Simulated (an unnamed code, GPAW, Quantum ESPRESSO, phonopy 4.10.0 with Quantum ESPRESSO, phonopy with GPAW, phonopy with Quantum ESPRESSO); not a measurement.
## BeAgH3 (Pm-3m): modes at Γ in several programs

Wanted: relaxed cell and Γ modes of BeAgH3 (Pm-3m), from more than one program.

Calculated with Quantum ESPRESSO 7.5; DFT PBEsol, plane waves, GBRV ultrasoft pseudopotentials (first level).

The structure was built from a prototype and need not be the compound's stable phase.

## 1. Set-up

It takes space group Pm-3m (No. 221, cubic). The conventional cell has a = 3.589 Å, b = 3.589 Å, c = 3.589 Å, α = 90.00°, β = 90.00°, γ = 90.00°. Nearest to Ag lie 12 H at 2.54 Å. Be has 6 H at 1.79 Å nearest. Nearest to H lie 2 Be at 1.79 Å. Farther neighbours are not listed.

## 2. A probe with smearing

A cheap run with smearing and empty bands tells whether the crystal has a gap, which sets the smearing width and the k meshes later on.

This step: DFT PBEsol, scalar-relativistic, plane waves, PAW; PAW set soft_1 (unnamed code).

Contents of input.yaml:

```yaml
crystal:
  lattice:
    - [3.589, 0.0, 0.0]
    - [0.0, 3.589, 0.0]
    - [0.0, 0.0, 3.589]
  atoms:
    - { symbol: Ag, position: [0.0, 0.0, 0.0] }
    - { symbol: Be, position: [0.5, 0.5, 0.5] }
    - { symbol: H, position: [0.5, 0.5, 0.0] }
    - { symbol: H, position: [0.5, 0.0, 0.5] }
    - { symbol: H, position: [0.0, 0.5, 0.5] }
kpoints:
  mp_grid: { grid: [6, 6, 6] }
hamiltonian:
  xc: pbesol
  pseudopotentials: { kind: paw, paw: { folder: soft_1 }, xc_functional: pbe }
scf:
  occupations: { method: gaussian, width: 0.1 }
output:
  forces: true
  stress: true
  eigenvalues: true
```

The run is started by

```sh
> dft run input.yaml --threads 4 --pin off --max-ram 9216MiB --backend cpu --events-out ev --progress --plain --runs-dir out
```

Numbers of over 12 decimals in the logs are rounded to 6 here.

What it wrote:

```text
Engine: dft, aarch64-unknown-linux-gnu
Pseudopotentials: kind: paw
Pseudopotential: Ag, paw, valence charge 19, recommended cutoff 420 eV (normal), soft_1/Ag.paw
Pseudopotential: Be, paw, valence charge 2, recommended cutoff 420 eV (normal), soft_1/Be.paw
Pseudopotential: H, paw, valence charge 1, recommended cutoff 420 eV (normal), soft_1/H.paw
Functional definition: PBEsol
  exchange = pbesol_x
  correlation = pbesol_c
Crystal: 5 atoms, lattice volume = 46.230 Å³
Basis set: ecut = 420 eV, 895 PW (Γ), exchange–correlation on 48×48×48 points (8 copies of the dense FFT grid, shifted against one another)
Bands: 17, of which v1, the nominal top of the filled ones, is band 12 counted from 1 (11 counted from 0)
Symmetry: 48 space group operations
Space group: Pm-3m (ITA 221), of the structure as read, at distance tolerance 3.6e-5 Å
k-points: 20 of 216
[...]
--- Forces (eV/Å), atoms counted from 1 ---
  atom   1  Ag     0.00000000    -0.00000000    -0.00000000
  atom   2  Be     0.00000000    -0.00000000     0.00000000
  atom   3  H      0.00000000    -0.00000000    -0.00000000
  atom   4  H      0.00000000    -0.00000000     0.00000000
  atom   5  H      0.00000000     0.00000000     0.00000000
  max |Σ_I F_I| component: 1.19e-30 eV/Å
--- Stress (GPa, compression-positive) ---
      -12.252534       0.000000       0.000000
       -0.000000     -12.252534       0.000000
        0.000000       0.000000     -12.252534
  P = ⅓ Tr σ = -12.2525 GPa (-122.525 kbar)
--- Band table (eV; the first three rows and the last of 20) ---
  k-point 0: bands = [... 8 lower, 3.7421, 3.7421, 7.6675, 7.6675, 9.5436, 9.5436, 9.5436, 12.0075, ... 1 higher]
  k-point 1: bands = [... 8 lower, 3.6397, 3.7497, 5.9994, 7.5048, 9.9322, 9.9322, 10.5401, 13.3250, ... 1 higher]
  k-point 2: bands = [... 8 lower, 3.4525, 3.7649, 4.5748, 7.1535, 10.9019, 10.9019, 11.1040, 15.4819, ... 1 higher]
  k-point 19: bands = [... 8 lower, 4.0198, 5.9381, 5.9381, 5.9381, 7.3309, 9.5989, 9.5989, 9.5989, ... 1 higher]
[key lines of the parts left out:]
SCF converged after 9 iterations
Free energy (F): -7656.849623 eV
Fermi energy:    7.602393 eV
```

Elapsed: 0.76 s, on 4 threads of Arm Neoverse N1, shared host; peak memory 0.29 GiB; 2.1 s of CPU time.

Worked out from the results:

```
pressure          : -12.25 GPa
volume per atom   : 9.246 Å³
gap on the k-mesh : 0 eV
```

No gap opens on this mesh, so smearing is kept; the start stands at -12 GPa.

## 3. The level's own cell, Quantum ESPRESSO PBEsol

A level has its own equilibrium cell, which is sought here; levels that aren't relaxed below take the first one's cell. Plane waves with GBRV ultrasoft potentials: the basis doesn't move with the atoms and converges with the cutoff.

This step: DFT PBEsol, plane waves, GBRV ultrasoft pseudopotentials (Quantum ESPRESSO 7.5).

Contents of relax.py:

```python
import os
import numpy as np
from ase.io import read, write
from ase.calculators.espresso import Espresso, EspressoProfile
from ase.constraints import FixSymmetry
from ase.optimize import BFGS
from ase.filters import FrechetCellFilter

def calculator(label):
    return Espresso(profile=EspressoProfile(command='mpirun -n 4 pw.x -nk 4', pseudo_dir=os.path.abspath('pseudo')), directory=label,
                    pseudopotentials={'Ag': 'Ag.upf', 'Be': 'Be.upf', 'H': 'H.upf'}, kpts=(10, 10, 10),
                    input_data=dict(ecutwfc=61.0, ecutrho=366.0, occupations='smearing', smearing='fd', degauss=0.00735, conv_thr=1e-10,
                                    mixing_beta=0.7, electron_maxstep=200, tprnfor=True, tstress=True, disk_io='none'))

atoms = read('POSCAR')
atoms.set_constraint(FixSymmetry(atoms, symprec=1e-3))
atoms.calc = calculator('relax')
opt = BFGS(FrechetCellFilter(atoms), trajectory='relax.traj')
if not opt.run(fmax=0.002, steps=80):
    raise RuntimeError('relaxation not converged')
print('cell', atoms.cell.cellpar().round(4), 'volume per atom', round(atoms.get_volume() / len(atoms), 4))
```

Contents of POSCAR:

```
Ag Be H 
 1.0000000000000000
     3.5890000000000000    0.0000000000000000    0.0000000000000000
     0.0000000000000000    3.5890000000000000    0.0000000000000000
     0.0000000000000000    0.0000000000000000    3.5890000000000000
 Ag  Be  H  
   1   1   3
Direct
  0.0000000000000000  0.0000000000000000  0.0000000000000000
  0.5000000000000000  0.5000000000000000  0.5000000000000000
  0.5000000000000000  0.5000000000000000  0.0000000000000000
  0.5000000000000000  0.0000000000000000  0.5000000000000000
  0.0000000000000000  0.5000000000000000  0.5000000000000000
```

The run is started by

```sh
> python relax.py
```

What it wrote:

```text
[clock times left out]
Step          Energy          fmax
BFGS:    0    -4447.730264        0.737993
BFGS:    1    -4447.752226        0.721066
BFGS:    2    -4448.058313        0.350529
BFGS:    3    -4448.114748        0.101933
BFGS:    4    -4448.124941        0.009743
BFGS:    5    -4448.124631        0.000246
cell [ 3.3391  3.3391  3.3391 90.     90.     90.    ] volume per atom 7.446
```

The steps of the relaxation:

```
step  energy less that of the first step (eV)  volume (Å³)
   1                                   0.0000        46.23
   2                                  -0.0220        45.94
   3                                  -0.3280        40.74
   4                                  -0.3845        36.37
   5                                  -0.3947        37.31
   6                                  -0.3944        37.23
```

```
conventional cell, symmetrised  before  after   change
                         a (Å)   3.589  3.339   -7.0 %
                         b (Å)   3.589  3.339   -7.0 %
                         c (Å)   3.589  3.339   -7.0 %
              volume (Å³/atom)    9.25   7.45  -19.5 %
```

Final coordinates:

```
CELL_PARAMETERS angstrom
3.33912 0.00000 0.00000
0.00000 3.33912 0.00000
0.00000 0.00000 3.33912
ATOMIC_POSITIONS crystal
Ag 0.00000 0.00000 0.00000
Be 0.50000 0.50000 0.50000
H 0.50000 0.50000 0.00000
H 0.50000 0.00000 0.50000
H 0.00000 0.50000 0.50000
```

Worked out from the results:

* volume per atom: 7.446 Å³

The cutoff is raised for this step, since the stress converges more slowly than the forces and a low one would shrink the cell.

## 4. Forces on displaced atoms, Quantum ESPRESSO PBEsol (own cell)

At the zone centre all cells move alike, so single atoms of the unit cell are moved, by 0.02 Å along the few directions that symmetry leaves unlike.

Contents of forces.py:

```python
import os
import numpy as np
from ase.io import read, write
from ase.calculators.espresso import Espresso, EspressoProfile
from glob import glob

def calculator(label):
    return Espresso(profile=EspressoProfile(command='mpirun -n 4 pw.x -nk 4', pseudo_dir=os.path.abspath('pseudo')), directory=label,
                    pseudopotentials={'Ag': 'Ag.upf', 'Be': 'Be.upf', 'H': 'H.upf'}, kpts=(10, 10, 10),
                    input_data=dict(ecutwfc=45.0, ecutrho=270.0, occupations='smearing', smearing='fd', degauss=0.00735, conv_thr=1e-10,
                                    mixing_beta=0.7, electron_maxstep=200, tprnfor=True, tstress=False, disk_io='none'))

forces = []
for name in sorted(glob('POSCAR-*')):
    atoms = read(name, format='vasp')
    atoms.calc = calculator(name.replace('POSCAR', 'disp'))
    forces.append(atoms.get_forces())
    print(name, 'energy', round(atoms.get_potential_energy(), 6), 'eV  largest force', round(float(abs(forces[-1]).max()), 5), 'eV/A', flush=True)
np.save('forces.npy', np.array(forces))
```

Contents of POSCAR:

```
Ag Be H 
 1.0000000000000000
     3.3391156000000008    0.0000000000000000    0.0000000000000000
     0.0000000000000000    3.3391156000000008    0.0000000000000000
     0.0000000000000000    0.0000000000000000    3.3391156000000008
 Ag  Be  H  
   1   1   3
Direct
  0.0000000000000000  0.0000000000000000  0.0000000000000000
  0.5000000000000000  0.5000000000000000  0.5000000000000000
  0.5000000000000000  0.5000000000000000  0.0000000000000000
  0.5000000000000000  0.0000000000000000  0.5000000000000000
  0.0000000000000000  0.5000000000000000  0.5000000000000000
```

Contents of displace.py:

```python
import phonopy
from phonopy.interface.calculator import read_crystal_structure, write_supercells_with_displacements

cell, info = read_crystal_structure('POSCAR', interface_mode='vasp')
ph = phonopy.Phonopy(cell, supercell_matrix=[1, 1, 1], primitive_matrix='P')
ph.generate_displacements(distance=0.02)
write_supercells_with_displacements('vasp', ph.supercell, ph.supercells_with_displacements)
ph.save('phonopy_disp.yaml')
print(len(ph.supercells_with_displacements), 'displaced supercells of', len(ph.supercell), 'atoms')
```

The run is started by

```sh
> python displace.py
> python forces.py
```

What it wrote:

```text
POSCAR-001 energy -4448.09756 eV  largest force 0.03692 eV/A
POSCAR-002 energy -4448.097266 eV  largest force 0.00602 eV/A
POSCAR-003 energy -4448.096987 eV  largest force 0.02742 eV/A
```

The largest force components lie between 0.0060 and 0.037 eV/Å. The forces are taken at 45 Ry, well under the cutoff of the relaxation, so they carry a larger basis error.

## 5. Force constants by phonopy, Quantum ESPRESSO PBEsol (own cell)

Forces over shifts give the constants, symmetry fills in the rest, and the drift of the forces is removed so that the acoustic modes vanish at Γ.

Contents of phonons.py:

```python
import numpy as np
import phonopy

ph = phonopy.load('phonopy_disp.yaml', produce_fc=False, is_nac=False)
f = np.load('forces.npy')
ph.forces = f - f.mean(axis=1, keepdims=True)
ph.produce_force_constants()
ph.symmetrize_force_constants()
ph.run_qpoints([[0, 0, 0]])
print('THz', np.round(ph.qpoints.frequencies[0], 3))
ph.set_irreps([0, 0, 0], degeneracy_tolerance=0.05)
ph.show_irreps()
```

The run is started by

```sh
> python phonons.py
```

What it wrote:

```text
THz [-13.021 -13.021 -13.021  -0.     -0.      0.      2.914   2.914   2.914
  20.55   20.55   20.55   31.912  31.912  31.912]

-------------------------------
  Irreducible representations
-------------------------------
q-point: [0. 0. 0.]
Point group: m-3m
Point group at q-point: m-3m

Original rotation matrices:

     1         2         3         4         5         6
 --------  --------  --------  --------  --------  --------
  1  0  0  -1  0  0   0 -1  0   0  1  0  -1  0  0   1  0  0
  0  1  0   0 -1  0   1  0  0  -1  0  0   0 -1  0   0  1  0
  0  0  1   0  0 -1   0  0  1   0  0 -1   0  0  1   0  0 -1

     7         8         9        10        11        12
 --------  --------  --------  --------  --------  --------
  0  1  0   0 -1  0   1  0  0  -1  0  0   0 -1  0   0  1  0
 -1  0  0   1  0  0   0 -1  0   0  1  0  -1  0  0   1  0  0
  0  0  1   0  0 -1   0  0 -1   0  0  1   0  0 -1   0  0  1

    13        14        15        16        17        18
 --------  --------  --------  --------  --------  --------
 -1  0  0   1  0  0   0  1  0   0 -1  0   0  0  1   0  0 -1
  0  1  0   0 -1  0   1  0  0  -1  0  0   1  0  0  -1  0  0
  0  0 -1   0  0  1   0  0 -1   0  0  1   0  1  0   0 -1  0

    19        20        21        22        23        24
 --------  --------  --------  --------  --------  --------
  0  0  1   0  0 -1   0  0  1   0  0 -1   0  0  1   0  0 -1
  0 -1  0   0  1  0  -1  0  0   1  0  0   0  1  0   0 -1  0
  1  0  0  -1  0  0   0 -1  0   0  1  0  -1  0  0   1  0  0

    25        26        27        28        29        30
 --------  --------  --------  --------  --------  --------
  0  0 -1   0  0  1   0  0 -1   0  0  1   0  0 -1   0  0  1
  1  0  0  -1  0  0   0 -1  0   0  1  0  -1  0  0   1  0  0
  0 -1  0   0  1  0  -1  0  0   1  0  0   0  1  0   0 -1  0

    31        32        33        34        35        36
 --------  --------  --------  --------  --------  --------
  0  0 -1   0  0  1   0  1  0   0 -1  0   1  0  0  -1  0  0
[...]
37        38        39        40        41        42
 --------  --------  --------  --------  --------  --------
[...]
43        44        45        46        47        48
 --------  --------  --------  --------  --------  --------
[...]
Transformation matrix:

 1.000  0.000  0.000
 0.000  1.000  0.000
 0.000  0.000  1.000

Rotation matrices after transformation matrix:

     E         i        C4        S4       C4^2       sgh
 --------  --------  --------  --------  --------  --------
[...]
C4        S4       C4^2       sgh       C2        sgd
 --------  --------  --------  --------  --------  --------
[...]
C4^2       sgh       C2        sgd       C3        S6
 --------  --------  --------  --------  --------  --------
[...]
C2        sgd       C3        S6        C4        S4
 --------  --------  --------  --------  --------  --------
[...]
C3        S6        C2        sgd       C3        S6
 --------  --------  --------  --------  --------  --------
[...]
C4        S4        C3        S6        C4        S4
 --------  --------  --------  --------  --------  --------
[...]
0  1  0   0 -1  0   0  0  1   0  0 -1   0  0  1   0  0 -1
  1  0  0  -1  0  0   1  0  0  -1  0  0   0 -1  0   0  1  0

    C3        S6        C2        sgd       C3        S6
 --------  --------  --------  --------  --------  --------
  0 -1  0   0  1  0  -1  0  0   1  0  0   0 -1  0   0  1  0
  0  0  1   0  0 -1   0  0  1   0  0 -1   0  0 -1   0  0  1
 -1  0  0   1  0  0   0  1  0   0 -1  0   1  0  0  -1  0  0

    C2        sgd       C3        S6        C4        S4
 --------  --------  --------  --------  --------  --------
 -1  0  0   1  0  0   0  1  0   0 -1  0   1  0  0  -1  0  0
  0  0 -1   0  0  1   0  0 -1   0  0  1   0  0 -1   0  0  1
  0 -1  0   0  1  0  -1  0  0   1  0  0   0  1  0   0 -1  0

Character table:

  1 ( -13.021): T1u
    ( 3,   0.0) ( 3, 180.0) ( 1,   0.0) ( 1, 180.0) ( 1, 180.0) ( 1,   0.0)
    ( 1,   0.0) ( 1, 180.0) ( 1, 180.0) ( 1,   0.0) ( 1, 180.0) ( 1,   0.0)
    ( 1, 180.0) ( 1,   0.0) ( 1, 180.0) ( 1,   0.0) ( 0,   0.0) ( 0,   0.0)
    ( 1, 180.0) ( 1,   0.0) ( 0,   0.0) ( 0,   0.0) ( 1,   0.0) ( 1, 180.0)
    ( 0,   0.0) ( 0,   0.0) ( 1, 180.0) ( 1,   0.0) ( 0,   0.0) ( 0,   0.0)
    ( 1,   0.0) ( 1, 180.0) ( 0,   0.0) ( 0,   0.0) ( 1,   0.0) ( 1, 180.0)
    ( 0,   0.0) ( 0,   0.0) ( 1, 180.0) ( 1,   0.0) ( 0,   0.0) ( 0,   0.0)
    ( 1, 180.0) ( 1,   0.0) ( 0,   0.0) ( 0,   0.0) ( 1,   0.0) ( 1, 180.0)

  4 (  -0.000): T1u
    ( 3,   0.0) ( 3, 180.0) ( 1,   0.0) ( 1, 180.0) ( 1, 180.0) ( 1,   0.0)
    ( 1,   0.0) ( 1, 180.0) ( 1, 180.0) ( 1,   0.0) ( 1, 180.0) ( 1,   0.0)
    ( 1, 180.0) ( 1,   0.0) ( 1, 180.0) ( 1,   0.0) ( 0,   0.0) ( 0,   0.0)
    ( 1, 180.0) ( 1,   0.0) ( 0,   0.0) ( 0,   0.0) ( 1,   0.0) ( 1, 180.0)
    ( 0,   0.0) ( 0,   0.0) ( 1, 180.0) ( 1,   0.0) ( 0,   0.0) ( 0,   0.0)
    ( 1,   0.0) ( 1, 180.0) ( 0,   0.0) ( 0,   0.0) ( 1,   0.0) ( 1, 180.0)
    ( 0,   0.0) ( 0,   0.0) ( 1, 180.0) ( 1,   0.0) ( 0,   0.0) ( 0,   0.0)
    ( 1, 180.0) ( 1,   0.0) ( 0,   0.0) ( 0,   0.0) ( 1,   0.0) ( 1, 180.0)

  7 (   2.914): T1u
[...]
10 (  20.550): T2u
[...]
13 (  31.912): T1u
    ( 3,   0.0) ( 3, 180.0) ( 1,   0.0) ( 1, 180.0) ( 1, 180.0) ( 1,   0.0)
    ( 1,   0.0) ( 1, 180.0) ( 1, 180.0) ( 1,   0.0) ( 1, 180.0) ( 1,   0.0)
    ( 1, 180.0) ( 1,   0.0) ( 1, 180.0) ( 1,   0.0) ( 0,   0.0) ( 0,   0.0)
    ( 1, 180.0) ( 1,   0.0) ( 0,   0.0) ( 0,   0.0) ( 1,   0.0) ( 1, 180.0)
    ( 0,   0.0) ( 0,   0.0) ( 1, 180.0) ( 1,   0.0) ( 0,   0.0) ( 0,   0.0)
    ( 1,   0.0) ( 1, 180.0) ( 0,   0.0) ( 0,   0.0) ( 1,   0.0) ( 1, 180.0)
    ( 0,   0.0) ( 0,   0.0) ( 1, 180.0) ( 1,   0.0) ( 0,   0.0) ( 0,   0.0)
    ( 1, 180.0) ( 1,   0.0) ( 0,   0.0) ( 0,   0.0) ( 1,   0.0) ( 1, 180.0)
```

Numbers from this step:

```
highest optical zone-centre mode (no LO-TO term) : 1064 cm⁻¹
lowest optical zone-centre mode                  : -434.3 cm⁻¹
```

No LO-TO term; unit eigenvectors of the mass-weighted matrix. The modes at Γ (shares of kinetic energy by element, %) (negative means imaginary):

```
mode  frequency (cm⁻¹)  symmetry  Ag %  Be %  H %
   1            -434.3       T1u     3     0   97
   2            -434.3       T1u     3     0   97
   3            -434.3       T1u     3     0   97
   4               0.0       T1u    90     8    3
   5               0.0       T1u    90     8    3
   6               0.0       T1u    90     8    3
   7              97.2       T1u     7    92    0
   8              97.2       T1u     7    92    0
   9              97.2       T1u     7    92    0
  10             685.5       T2u     0     0  100
  11             685.5       T2u     0     0  100
  12             685.5       T2u     0     0  100
  13            1064.5       T1u     0     0  100
  14            1064.5       T1u     0     0  100
  15            1064.5       T1u     0     0  100
```

Displacements in mode 1 (-434.3 cm⁻¹), the largest set to 1:
```
Ag1 -0.02  0.00  0.00
Be2  0.01  0.00  0.00
H3   0.60  0.03  0.07
H4   0.60  0.04  0.04
H5   1.00  0.03  0.04
```

Displacements in mode 8 (97.2 cm⁻¹), the largest set to 1:
```
Ag1 -0.08  0.00  0.00
Be2  1.00  0.03 -0.01
H3  -0.05  0.00  0.00
H4  -0.05 -0.01  0.00
H5  -0.16  0.00  0.00
```

The lowest optical mode at Γ is imaginary, 434i cm⁻¹.

## 6. Relaxing the cell, GPAW LDA

A level has its own equilibrium cell, which is sought here; levels that aren't relaxed below take the first one's cell. Plane waves don't move with the atoms and converge with the cutoff; the PAW setups add fixed atomic parts.

This step: DFT LDA, scalar-relativistic, plane waves, GPAW PAW setups (GPAW 26.7.0).

Contents of relax.py:

```python
import os
import numpy as np
from ase.io import read, write
from gpaw import GPAW, PW, FermiDirac
from ase.constraints import FixSymmetry
from ase.optimize import BFGS
from ase.filters import FrechetCellFilter

def calculator(label):
    return GPAW(mode=PW(850), xc='LDA', kpts={'size': (10, 10, 10), 'gamma': True}, occupations=FermiDirac(0.1),
                convergence={'forces': 1e-4, 'density': 1e-7}, maxiter=200, txt=label + '.txt')

atoms = read('POSCAR')
atoms.set_constraint(FixSymmetry(atoms, symprec=1e-3))
atoms.calc = calculator('relax')
opt = BFGS(FrechetCellFilter(atoms), trajectory='relax.traj')
if not opt.run(fmax=0.002, steps=80):
    raise RuntimeError('relaxation not converged')
print('cell', atoms.cell.cellpar().round(4), 'volume per atom', round(atoms.get_volume() / len(atoms), 4))
```

POSCAR is that of step 4.

The run is started by

```sh
> mpirun -n 4 gpaw python relax.py
```

What it wrote:

```text
[clock times left out]
Step          Energy          fmax
BFGS:    0      -16.194740        0.080978
BFGS:    1      -16.195012        0.078029
BFGS:    2      -16.198475        0.001633
cell [ 3.318  3.318  3.318 90.    90.    90.   ] volume per atom 7.3055
cell [ 3.318  3.318  3.318 90.    90.    90.   ] volume per atom 7.3055
cell [ 3.318  3.318  3.318 90.    90.    90.   ] volume per atom 7.3055
cell [ 3.318  3.318  3.318 90.    90.    90.   ] volume per atom 7.3055
```

Relaxation path:

```
step  energy less that of the first step (eV)  volume (Å³)
   1                                   0.0000        37.23
   2                                  -0.0003        37.20
   3                                  -0.0037        36.53
```

```
conventional cell, symmetrised  before  after  change
                         a (Å)   3.339  3.318  -0.6 %
                         b (Å)   3.339  3.318  -0.6 %
                         c (Å)   3.339  3.318  -0.6 %
              volume (Å³/atom)    7.45   7.31  -1.9 %
```

The relaxed structure:

```cif
data_structure
_symmetry_space_group_name_H-M 'P 1'
_symmetry_Int_Tables_number 1
_cell_length_a 3.3180
_cell_length_b 3.3180
_cell_length_c 3.3180
_cell_angle_alpha 90.000
_cell_angle_beta 90.000
_cell_angle_gamma 90.000
_cell_volume 36.53
loop_
_atom_site_label
_atom_site_type_symbol
_atom_site_fract_x
_atom_site_fract_y
_atom_site_fract_z
_atom_site_occupancy
Ag1 Ag 0.00000 0.00000 0.00000 1
Be2 Be 0.50000 0.50000 0.50000 1
H3 H 0.50000 0.50000 0.00000 1
H4 H 0.50000 0.00000 0.50000 1
H5 H 0.00000 0.50000 0.50000 1
```

Worked out from the results:

```
volume per atom : 7.305 Å³
```

Its volume is 1.9 % below that of the first level. The cutoff is raised for this step, since the stress converges more slowly than the forces and a low one would shrink the cell.

[end of part 1 of 2]

[Host names and launcher messages were left out of these logs when they were recorded.]

[Logs are printed without paths, hosts, clocks, repeated set-up lines and the standing remarks that a program may print on its own settings, such as how far it seeks lower states.]

[Hosts, paths, dates, database ids (printed as entryN), source tags and the programs' standing remarks are cut or masked in the printed files.]
